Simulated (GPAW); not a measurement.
Two runs on SnCl2 (2H monolayer).

The cell holds 3 atoms: 1 Sn and 2 Cl. Its edges and angles: a = 3.913 Å, b = 3.913 Å, c = 14.100 Å, α = 90.0°, β = 90.0°, γ = 120.0°. Vacuum lies along c.

```
Sn Cl
1.0
     3.91267    0.00000    0.00000
    -1.95634    3.38847    0.00000
     0.00000    0.00000   14.10000
Sn Cl
1 2
Direct
  0.33333 0.66667 0.50000
  0.66667 0.33333 0.61982
  0.66667 0.33333 0.38018
```

The structure was relaxed with LDA. The runs that relaxed it are not among those shown.

The first (GPAW, one-shot HSE06 on LDA, PAW, 9×9×1 mesh, static) moved the gap on the mesh from 2.51 eV to 3.43 eV.

Q: What gap does the second give (GPAW, G0W0 on LDA, extrapolated in the cutoff, PAW, 9×9×1 mesh, screening to 80 eV, full frequency, Hilbert transform)?

4.38 eV, that is +0.95 eV from the first. The hybrid holds a fixed share of exchange, while G0W0 computes the screening of this system.

These stock PAW sets were not made for GW.

The many-body steps are scalar-relativistic: spin-orbit coupling is not in them.

Wall times in the study that this comes from, which may hold more runs than are used here (GPAW, SnCl2, 3 atoms, k-mesh 9×9×1, cutoff 450 eV), all on 4 MPI ranks of Arm Neoverse V1, shared host:

| run | level | bands | screening cutoff | frequencies | wall time |
| --- | --- | --- | --- | --- | --- |
| SCF | LDA | – | – | – | 7.7 s |
| states at fixed density | LDA | 313 | – | – | 3 min |
| hybrid levels | HSE06 on LDA | – | – | – | 6.3 s |
| G0W0 | LDA | – | 80 eV | full frequency | 16 min |

Each time is that of one step. Some steps read the files of earlier runs, which need not all be listed here.

[Paths, hosts, dates, memory and timing lines, banners, echoed tables and standing remarks are left out of the program output.]

[Logs are printed without paths, hosts, clocks, repeated set-up lines and the standing remarks that a program may print on its own settings, such as how far it seeks lower states.]

[Runs of the session that timed out or met a known fault of the program may be left out.]

[Hosts, paths, dates, database ids (printed as entryN), source tags and the programs' standing remarks are cut or masked in the printed files.]
